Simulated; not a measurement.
# 1T-MnBr2 bilayer (AA) in a perpendicular field

Wanted: the out-of-plane response of the 1T-MnBr2 bilayer (AA). A positive field points along +c.

Program: an electronic-structure code. Level of theory: plane-wave DFT, PBE-D3(BJ), built-in PAW. Results are calculated unless marked as measured.

## (1) The starting structure

The cell holds 6 atoms: 4 Br and 2 Mn. Its edges and angles: a = 3.534 Å, b = 3.534 Å, c = 49.553 Å, α = 90.0°, β = 90.0°, γ = 120.0°. Regions: layer 1: 1T-MnBr2, 3 atoms (2 Br and 1 Mn); layer 2: 1T-MnBr2, 3 atoms (2 Br and 1 Mn). Vacuum lies along c.

## (2) Relaxing the slab

The starting cell is a guess, so the in-plane lattice and the atoms are relaxed first, with the slab cut off from its images along the normal.

File input.yaml:

```yaml
crystal:
  lattice:
    - [3.534353, 0.0, 0.0]
    - [-1.7671765, 3.0608394839, 0.0]
    - [0.0, 0.0, 49.5534374226]
  atoms:
    - { symbol: Br, position: [0.6666666667, 0.3333333333, 0.4066317303] }
    - { symbol: Mn, position: [0.0, 0.0, 0.4371716773], spin: 4.0 }
    - { symbol: Br, position: [0.3333333333, 0.6666666667, 0.4677116244] }
    - { symbol: Br, position: [0.6666666667, 0.3333333333, 0.5322883756] }
    - { symbol: Mn, position: [0.0, 0.0, 0.5628283227], spin: -4.0 }
    - { symbol: Br, position: [0.3333333333, 0.6666666667, 0.5933682697] }
  periodic: [true, true, false]
magnetization:
  spin_polarized: true
kpoints:
  mp_grid: { grid: [12, 12, 1] }
hamiltonian:
  xc: pbe
  dispersion: d3bj
scf:
  occupations: { method: fermi_dirac, width: 0.05 }
  convergence: { dr2_threshold: 1.0e-09 }
relax:
  f_tol: 0.004
  max_steps: 90
  cell: {}
output:
  write_potential: true
  write_density: true
  volumetric_format: npy
```

Started as:

```bash
$ dft run input.yaml --threads 4 --pin off --max-ram 12288MiB --backend cpu --events-out ev --progress --plain --runs-dir out
```

Numbers of over 12 decimals in the logs are rounded to 6 here.

What it wrote:

```text
Warning: relax.cell: scf.convergence.dr2_threshold = 1e-9 eV is looser than the 1.61858195762e-10 eV advised for a relaxation that steers and ends on the stress (1e-10 eV for each atom of the cell: 6, times the square of relax.cell.stress_2d_tol = 0.05 N/m over 19.3 Å (the atoms' height at the walk's start and 5 Å past either face), 2.597e-2 GPa, over a crystal's default 0.05). What an SCF threshold leaves in a stress goes as its square root, and in the free energy as the threshold itself, and one threshold admits the most on a small cell: [figures from the program's tests cut] Set scf.convergence.dr2_threshold to 1.61858195762e-10 eV or tighter. [rest of the remark cut]
Engine: dft, aarch64-unknown-linux-gnu
Pseudopotentials: kind: paw
Pseudopotential: Br, paw, valence charge 7, recommended cutoff 420 eV (normal), Br.paw
Pseudopotential: Mn, paw, valence charge 15, recommended cutoff 420 eV (normal), Mn.paw
Functional definition: PBE
  parameter kappa = 0.804
  parameter beta = 0.066725
  exchange = pbe_x(kappa = kappa, mu = beta*pi^2/3)
  correlation = pbe_c(beta = beta)
Crystal: 6 atoms, lattice volume = 536.073 Å³
Basis set: ecut = 420 eV, 10371 PW (Γ), exchange–correlation on 48×48×720 points (8 copies of the dense FFT grid, shifted against one another)
Bands: 40, of which v1, the nominal top of the filled ones, is band 29 counted from 1 (28 counted from 0)
Symmetry: 6 space group operations
Space group: P3m1 (ITA 156), of the structure as read, at distance tolerance 8.1e-5 Å
Magnetic group: BNS 164.87 (UNI 1317), of the structure as read, at distance tolerance 8.1e-5 Å
k-points: 19 of 144 (time reversal used)
Non-local potential: Br, projectors of the file, l = 0: 2, l = 1: 2, l = 2: 2
Non-local potential: Mn, projectors of the file, l = 0: 3, l = 1: 2, l = 2: 3, l = 3: 1
PAW form: soft (Blöchl's): semilocal exchange-correlation on the pseudo side does not see the compensation charge
PAW one-centre angular grid: Br, 110 points (default); XC on 64 Gauss nodes
PAW one-centre angular grid: Mn, 590 points (default); XC on 64 Gauss nodes
Initial density: superposition of atomic densities (neutral atoms: chi_scale 0, normalization atom)
Starting moments: Σ|m| = 8 μB on 2 of 6 sites
Starting magnetic order: antiferromagnet; an inversion exchanges its spin sublattices: spin-degenerate at every k-point
Initial wavefunctions: pseudopotential atomic-orbital guess
Functional: x = pbe(κ = 0.804, μ = 0.219515), c = pbe(β = 0.066725)
iter 1 solved again at ethr=1.91e-3 eV; its pass at ethr=3.10e-3 eV (dr2=1.11e0 eV) is discarded
SCF iter   1: F=—  HF=-18933.627103 eV  |F-HF|=—  |Δ(HF+E_count)|=         —  Δρ=1.86e-2 (↑1.86e-2 ↓1.86e-2)  dr2=1.11e0  dr2_m=1.40e0  M=0.000 μB ∫|m|=9.745 μB  β_m=0.30  ethr=1.91e-3  ⟨swp⟩=2.3  Hψ=13465  notcnv=0  defer=2
Mixer restart at iter 1: flushing history
preconditioner: auto → LDOS  [metal: Δε(μ)=0.103 eV  Ē_g=9.585 eV  σ=0.050 eV  W_gap=0.39  n_scr=28 (ndim 8)  ℏωp=10.4 eV  f_vac=0.735  D(μ)=2.75/eV (n_scr^D=14)]
spin=Collinear: LDOS preconditioning applied to the charge; magnetization (m = ρ↑ − ρ↓) channel mixes plain (no charge-response kernel on spin).
SCF iter   2: F=—  HF=-18934.427002 eV  |F-HF|=—  |Δ(HF+E_count)|=   8.00e-1  Δρ=1.28e-2 (↑1.28e-2 ↓1.28e-2)  dr2=2.99e-1  dr2_m=7.17e-1  M=0.000 μB ∫|m|=9.881 μB  β_m=0.57  ethr=1.91e-3  ⟨swp⟩=4.2  Hψ=3275  notcnv=0  defer=32
SCF iter   3: F=—  HF=-18935.492502 eV  |F-HF|=—  |Δ(HF+E_count)|=         —  Δρ=1.55e-3 (↑1.55e-3 ↓1.51e-3)  dr2=2.27e-2  dr2_m=5.25e-3  M=0.000 μB ∫|m|=9.956 μB  β_m=0.57  ethr=5.16e-4  ⟨swp⟩=4.3  Hψ=4001  notcnv=0  defer=132
SCF iter   4: F=—  HF=-18935.508412 eV  |F-HF|=—  |Δ(HF+E_count)|=   1.59e-2  Δρ=9.00e-4 (↑8.90e-4 ↓9.00e-4)  dr2=6.70e-3  dr2_m=2.76e-3  M=0.000 μB ∫|m|=9.957 μB  β_m=0.53  ethr=3.91e-5  ⟨swp⟩=2.8  Hψ=3455  notcnv=0  defer=142
SCF iter   5: F=—  HF=-18935.512202 eV  |F-HF|=—  |Δ(HF+E_count)|=   3.79e-3  Δρ=2.76e-4 (↑2.72e-4 ↓2.76e-4)  dr2=5.48e-4  dr2_m=2.81e-4  M=0.000 μB ∫|m|=9.958 μB  β_m=0.54  ethr=1.16e-5  ⟨swp⟩=3.2  Hψ=3194  notcnv=0  defer=142
SCF iter   6: F=—  HF=-18935.513369 eV  |F-HF|=—  |Δ(HF+E_count)|=   1.17e-3  Δρ=1.18e-4 (↑1.18e-4 ↓1.12e-4)  dr2=4.17e-5  dr2_m=5.10e-5  M=0.000 μB ∫|m|=9.958 μB  β_m=0.77  ethr=9.45e-7  ⟨swp⟩=2.9  Hψ=2833  notcnv=0  defer=142
SCF iter   7: F=—  HF=-18935.513454 eV  |F-HF|=—  |Δ(HF+E_count)|=   8.47e-5  Δρ=5.52e-5 (↑5.14e-5 ↓5.52e-5)  dr2=4.19e-5  dr2_m=6.56e-6  M=-0.000 μB ∫|m|=9.958 μB  β_m=0.65  ethr=7.19e-8  ⟨swp⟩=2.9  Hψ=3264  notcnv=0  defer=142
SCF iter   8: F=—  HF=-18935.513447 eV  |F-HF|=—  |Δ(HF+E_count)|=   6.57e-6  Δρ=2.89e-5 (↑2.89e-5 ↓2.77e-5)  dr2=8.24e-6  dr2_m=1.60e-6  M=-0.000 μB ∫|m|=9.958 μB  β_m=0.61  ethr=7.19e-8  ⟨swp⟩=2.3  Hψ=2133  notcnv=0  defer=142
SCF iter   9: F=—  HF=-18935.513445 eV  |F-HF|=—  |Δ(HF+E_count)|=   1.91e-6  Δρ=9.03e-6 (↑9.03e-6 ↓7.96e-6)  dr2=7.60e-7  dr2_m=1.43e-7  M=-0.000 μB ∫|m|=9.958 μB  β_m=0.72  ethr=1.42e-8  ⟨swp⟩=2.9  Hψ=2853  notcnv=0  defer=142
SCF iter  10: F=—  HF=-18935.513445 eV  |F-HF|=—  |Δ(HF+E_count)|=   7.17e-8  Δρ=1.89e-6 (↑1.89e-6 ↓1.50e-6)  dr2=1.28e-8  dr2_m=1.08e-8  M=-0.000 μB ∫|m|=9.958 μB  β_m=0.73  ethr=1.31e-9  ⟨swp⟩=2.9  Hψ=2849  notcnv=0  defer=142
SCF iter  11: F=—  HF=-18935.513445 eV  |F-HF|=—  |Δ(HF+E_count)|=   1.07e-8  Δρ=5.27e-7 (↑3.35e-7 ↓5.27e-7)  dr2=2.14e-9  dr2_m=2.81e-10  M=0.000 μB ∫|m|=9.958 μB  β_m=0.66  ethr=2.20e-11  ⟨swp⟩=3.5  Hψ=3543  notcnv=0  defer=142
SCF iter  12: F=-18935.513445 eV  HF=-18935.513445 eV  |F-HF|=5.46e-10  |Δ(HF+E_count)|=   1.42e-9  Δρ=1.66e-7 (↑1.25e-7 ↓1.66e-7)  dr2=3.79e-10  dr2_m=2.78e-11  M=0.000 μB ∫|m|=9.958 μB  ethr=1.72e-12  ⟨swp⟩=8.9  Hψ=11185  notcnv=0
WARN: dispersion: an atom stands within reach of a switch of its C6 between two reference coordination numbers of its element: through that C6 alone, e_disp changes by 0.025 eV or more while the distances to its neighbours run over a stretch of 0.05 Å that contains this geometry (sites counted from 0 in the run's list of atoms or, in a supercell that it derives, in that cell's: here a list of 6) — site 1 (Mn): coordination number 5.882 (about 5.68 to 6.08 with every neighbour 0.05 Å farther or nearer), switch near 5.763 between the references 9.885 (weight 1.00) and 1.641 (weight 0.00), e_disp changing by some 0.18 eV; [rest of the remark cut]
SCF 1 converged in 12 iterations: F = -18935.513445 eV  dr2 = 3.79e-10
[...]
relax step   8: F+E_penalty+E_count = -18936.59803555 eV  Δ(F+E_penalty+E_count) = -3.563e-6 eV  max|allowed force component| = 2.085e-3 eV/Å  Δτ_max = 0.0050 Å  P = +0.010 N/m  Ω = 626.149 Å³  energy of the carried Pulay correction = -3.396e-5 eV  fix = [c, alpha, beta]  reactions: c +0.000 N/m  (7 SCF iters, accepted)
iter 1 solved again at ethr=2.83e-6 eV; its pass at ethr=3.10e-3 eV (dr2=1.64e-3 eV) is discarded
SCF iter   1: F=—  HF=-18936.598029 eV  |F-HF|=—  |Δ(HF+E_count)|=         —  Δρ=1.69e-6 (↑1.58e-6 ↓1.69e-6)  dr2=3.69e-8  dr2_m=2.14e-9  M=-0.000 μB ∫|m|=9.978 μB  β_m=0.65  ethr=2.83e-6  ⟨swp⟩=4.7  Hψ=16273  notcnv=0
eigensolver tolerance schedule: the retry pair's looser diagonalisation over-reported the residual by 44505.13 of it (diagonalisation noise at an unbounded share of the residual, at the tolerance the schedule requests for it); recorded, not acted on — ethr = c·dr2/N_el stays at c = 1.0e-1
spin=Collinear: Resta preconditioning applied to the charge; magnetization (m = ρ↑ − ρ↓) channel mixes plain (no charge-response kernel on spin).
SCF iter   2: F=—  HF=-18936.598075 eV  |F-HF|=—  |Δ(HF+E_count)|=   4.62e-5  Δρ=1.16e-6 (↑1.11e-6 ↓1.16e-6)  dr2=3.22e-8  dr2_m=3.30e-10  M=-0.000 μB ∫|m|=9.978 μB  β_m=0.35  ethr=6.37e-11  ⟨swp⟩=6.5  Hψ=6434  notcnv=0
SCF iter   3: F=—  HF=-18936.598075 eV  |F-HF|=—  |Δ(HF+E_count)|=   4.97e-8  Δρ=6.68e-7 (↑6.20e-7 ↓6.68e-7)  dr2=7.12e-9  dr2_m=1.21e-10  M=0.000 μB ∫|m|=9.978 μB  β_m=0.67  ethr=5.56e-11  ⟨swp⟩=2.2  Hψ=2136  notcnv=0
SCF iter   4: F=—  HF=-18936.598076 eV  |F-HF|=—  |Δ(HF+E_count)|=   1.49e-7  Δρ=1.53e-7 (↑1.31e-7 ↓1.53e-7)  dr2=1.13e-10  dr2_m=7.10e-11  M=0.000 μB ∫|m|=9.978 μB  β_m=0.78  ethr=1.23e-11  ⟨swp⟩=2.9  Hψ=2778  notcnv=0
iter 5 met the thresholds in force, and the SCF goes on: an eigenvalue changes by 1.01 meV, over its tolerance of 0.05 meV (output.eigenvalues, Limitations)
SCF iter   5: F=-18936.598076 eV  HF=-18936.598076 eV  |F-HF|=2.14e-9  |Δ(HF+E_count)|=   4.63e-8  Δρ=1.38e-7 (↑1.38e-7 ↓6.79e-8)  dr2=9.72e-11  dr2_m=4.88e-11  M=-0.000 μB ∫|m|=9.978 μB  β_m=0.85  ethr=1.00e-12  ⟨swp⟩=15.3  Hψ=11629  notcnv=0
iter 6 met the thresholds in force, and the SCF goes on: an eigenvalue changes by 0.08 meV, over its tolerance of 0.05 meV (output.eigenvalues, Limitations)
SCF iter   6: F=-18936.598076 eV  HF=-18936.598076 eV  |F-HF|=1.06e-10  |Δ(HF+E_count)|=   2.26e-9  Δρ=6.78e-8 (↑6.78e-8 ↓6.71e-8)  dr2=1.18e-10  dr2_m=3.90e-12  M=0.000 μB ∫|m|=9.978 μB  β_m=1.00  ethr=1.00e-12  ⟨swp⟩=6.6  Hψ=8256  notcnv=0
Mixer restart at iter 6: flushing history
SCF iter   7: F=-18936.598076 eV  HF=-18936.598076 eV  |F-HF|=2.84e-10  |Δ(HF+E_count)|=  7.28e-12  Δρ=1.43e-7 (↑1.43e-7 ↓8.03e-8)  dr2=3.73e-10  dr2_m=9.15e-12  M=-0.000 μB ∫|m|=9.978 μB  ethr=1.00e-12  ⟨swp⟩=6.9  Hψ=8857  notcnv=0
SCF 9 converged in 7 iterations: F = -18936.598076 eV  dr2 = 3.73e-10
relax step   9: F+E_penalty+E_count = -18936.59807555 eV  Δ(F+E_penalty+E_count) = -4.001e-5 eV  max|allowed force component| = 2.078e-3 eV/Å  Δτ_max = 0.0000 Å  P = +0.009 N/m  Ω = 626.149 Å³  fix = [c, alpha, beta]  reactions: c +0.000 N/m  stress off target by 8.95e-3 N/m on what of the cell is left free  SCF on the basis re-selected at this cell (its energy is not comparable with the rows above)  (7 SCF iters)
basis re-selected at this cell: Δ(F+E_penalty+E_count) = -4.001e-5 eV, ΔP = -0.001 N/m vs the last step (what re-selecting the basis moved, of the pressure what is left beyond the Pulay correction that the steps carried, after the strain that the cell walked since its last selection, with what the two solves' SCF thresholds leave and, on support functions, any second-order correction that the steps lacked; it is no m [...]
WARN: The output density's exchange-correlation potential varies sharply where the density is thin. Do not read a vacuum level from v_tot or v_xc, or from such a field of the output density. On a cell that repeats whose density bears no net charge and no dipole along the vacuum's axis use v_es (v_loc + v_h of the components); under efield.dipole_correction with no amplitude use v_es + v_field, which holds any externa [...]
SCF converged after 7 iterations
an eigenvalue changed by more than its tolerance at an iteration that met the thresholds in force, so the SCF went on 2 times, its first undamped step at iteration 6: the last check found none over its tolerance
Magnetization: -0.0000 μB (29.0000 up, 29.0000 down)
Absolute magnetization: 9.9760 μB (∫|ρ↑−ρ↓|, with the PAW one-centre terms)
Spin contamination: 5.0118 ħ² per cell (⟨S²⟩ above its minimum at these occupations)
Per-site moments (μB) at R_I (Å): [(0.111495, 1.105927), (4.408339, 1.104471), (0.109928, 1.104471), (-0.109928, 1.104471), (-4.408340, 1.104471), (-0.111494, 1.105927)]
Free energy (F): -18936.598076 eV
Harris-Foulkes:  -18936.598076 eV  (|F-HF|=2.84e-10)
Internal energy: -18936.598075 eV  (E = F + TS)
E sigma→0 (E₀):  -18936.598076 eV
Entropy (-TS):   -0.000000 eV (-0.000 meV/atom)
Fermi energy:    -5.169514 eV
--- Per-component energies (eV) ---
  E_band       = -1433.653318
  E_kinetic    = 1130.259117
  E_local      = -213229.225944  (includes V_loc(G=0)·N_el)
  E_nonlocal   = 789.993115
  E_hartree    = 105619.782936
  E_xc         = -1277.786805
  E_vxc        = -695.141411  (∫ρ·V_xc dr)
  E_paw        = -11603.485101  (= ΣΔE_a)
  E_vpaw       = -669.102600  (= ΣTr[D̂ρ^β])
  E_aug_tail   = -0.000020  (compensation charges beyond the density's cutoff)
  E_ewald      = 99635.370609
  E_disp       = -1.505982  (pairwise vdW)
  E_smearing   = -0.000000  (= −TS)
  E_closure    = 0.000000  (closes the sum)
  Σ components = -18936.598076   (vs F -18936.598076, Δ=0.00e0)
--- Forces (eV/Å), atoms counted from 1 ---
  atom   1  Br     0.00000000    -0.00000000    -0.00207781
  atom   2  Mn    -0.00000000     0.00000000     0.00163631
  atom   3  Br     0.00000000     0.00000000     0.00034505
  atom   4  Br     0.00000000    -0.00000000    -0.00035046
  atom   5  Mn     0.00000000     0.00000000    -0.00163086
  atom   6  Br     0.00000000     0.00000000     0.00207744
  max |Σ_I F_I| component: 3.39e-7 eV/Å
--- 2D stress c σ (N/m, compression-positive) ---
        0.008946       0.000000      -0.000000
        0.000000       0.008946      -0.000000
       -0.000000      -0.000000       0.000000
  P = ½ c Tr σ = 0.0089 N/m
--- Band table (eV; the first three rows and the last of 38) ---
  k-point 0 ↑: bands = [... 25 lower, -7.2842, -7.2842, -5.8940, -5.8940, -4.0911, -4.0911, -3.9351, -3.0478, ... 7 higher]
  k-point 1 ↑: bands = [... 25 lower, -7.3490, -7.3224, -6.0827, -5.9283, -4.0959, -4.0296, -3.8727, -3.1663, ... 7 higher]
  k-point 2 ↑: bands = [... 25 lower, -7.3926, -7.3359, -6.4013, -5.9972, -4.1540, -3.8872, -3.7391, -3.3012, ... 7 higher]
  k-point 18 ↓: bands = [... 25 lower, -7.6709, -7.6662, -6.3613, -6.3369, -3.8351, -3.6715, -3.6706, -3.0843, ... 7 higher]
  the weakly bound empty levels are not read free of the cell's end (no_gap_told)
--- Relaxed structure (7 steps of the walk, 7 accepted, 2 SCFs on fresh bases) ---
  F+E_penalty+E_count = -18936.59807555 eV   max|allowed force component| = 2.078e-3 eV/Å   (the final SCF, on the basis selected at the relaxed cell)
  cell:  # Å, volume = 626.1491 Å³
    - [3.819765, 0.0, 0]
    - [-1.909883, 3.308014, 0]
    - [0, 0, 49.5534374226]
  atoms:
    - { symbol: Br, position: [0.666667, 0.333333, 0.406458] }
    - { symbol: Mn, position: [0, 0, 0.437225] }
    - { symbol: Br, position: [0.333333, 0.666667, 0.467866] }
    - { symbol: Br, position: [0.666667, 0.333333, 0.532134] }
    - { symbol: Mn, position: [0, 0, 0.562775] }
    - { symbol: Br, position: [0.333333, 0.666667, 0.593542] }
```

Elapsed: 4.4 min, on 4 threads of Arm Neoverse V1, shared host; peak memory 1.5 GiB; 17 min of CPU time.

The steps of the relaxation:

| step | energy less that of the first step (eV) | largest force component (eV/Å) | volume (Å³) |
| --- | --- | --- | --- |
| 1 | 0.0000 | 1.0944 | 536.07 |
| 2 | -1.0148 | 0.0966 | 589.48 |
| 3 | -1.0606 | 0.2010 | 626.72 |
| 4 | -1.0786 | 0.0267 | 623.08 |
| 5 | -1.0793 | 0.0169 | 625.58 |
| 6 | -1.0794 | 0.0028 | 625.32 |
| 7* | -1.0846 | 0.0028 | 625.32 |
| 8 | -1.0846 | 0.0021 | 626.15 |
| 9* | -1.0846 | 0.0021 | 626.15 |

Relaxation steps marked * repeat the geometry before them on a plane-wave basis chosen anew for their cell, so energy and pressure can jump there.

Forces are held to the 6 operations that the run works with; a distortion that breaks them can't arise in this run.

| cell as run | before | after | change |
| --- | --- | --- | --- |
| a (Å) | 3.534 | 3.820 | +8.1 % |
| b (Å) | 3.534 | 3.820 | +8.1 % |

The relaxed structure:

```xyz
6
Lattice="3.8198 0.0000 0.0000 -1.9099 3.3080 0.0000 0.0000 0.0000 49.5534" Properties=species:S:1:pos:R:3
Br    1.9099    1.1027   20.1414
Mn    0.0000    0.0000   21.6660
Br    0.0000    2.2053   23.1844
Br    1.9099    1.1027   26.3691
Mn    0.0000    0.0000   27.8874
Br    0.0000    2.2053   29.4121
```

Numbers from this step:

| Quantity | Value |
| --- | --- |
| site moments | 0.1115, 4.408, 0.1099, -0.1099, -4.408, -0.1115 μB |

Site moment by atom:

| atom | site moment (μB) |
| --- | --- |
| Br1 | 0.11 |
| Mn2 | 4.41 |
| Br3 | 0.11 |
| Br4 | -0.11 |
| Mn5 | -4.41 |
| Br6 | -0.11 |

The lattice constant a goes from 3.534 to 3.820 Å.

(Continued in part 2 of 4.)

[Logs are printed without paths, hosts, clocks, repeated set-up lines and the standing remarks that a program may print on its own settings, such as how far it seeks lower states.]

[Hosts, paths, dates, database ids (printed as entryN), source tags and the programs' standing remarks are cut or masked in the printed files.]

[Maps of the electrostatic potential energy from the program leave out the sawtooth potential of an applied field or a dipole correction, so their vacuum need not be flat; planar profiles and work functions include it.]
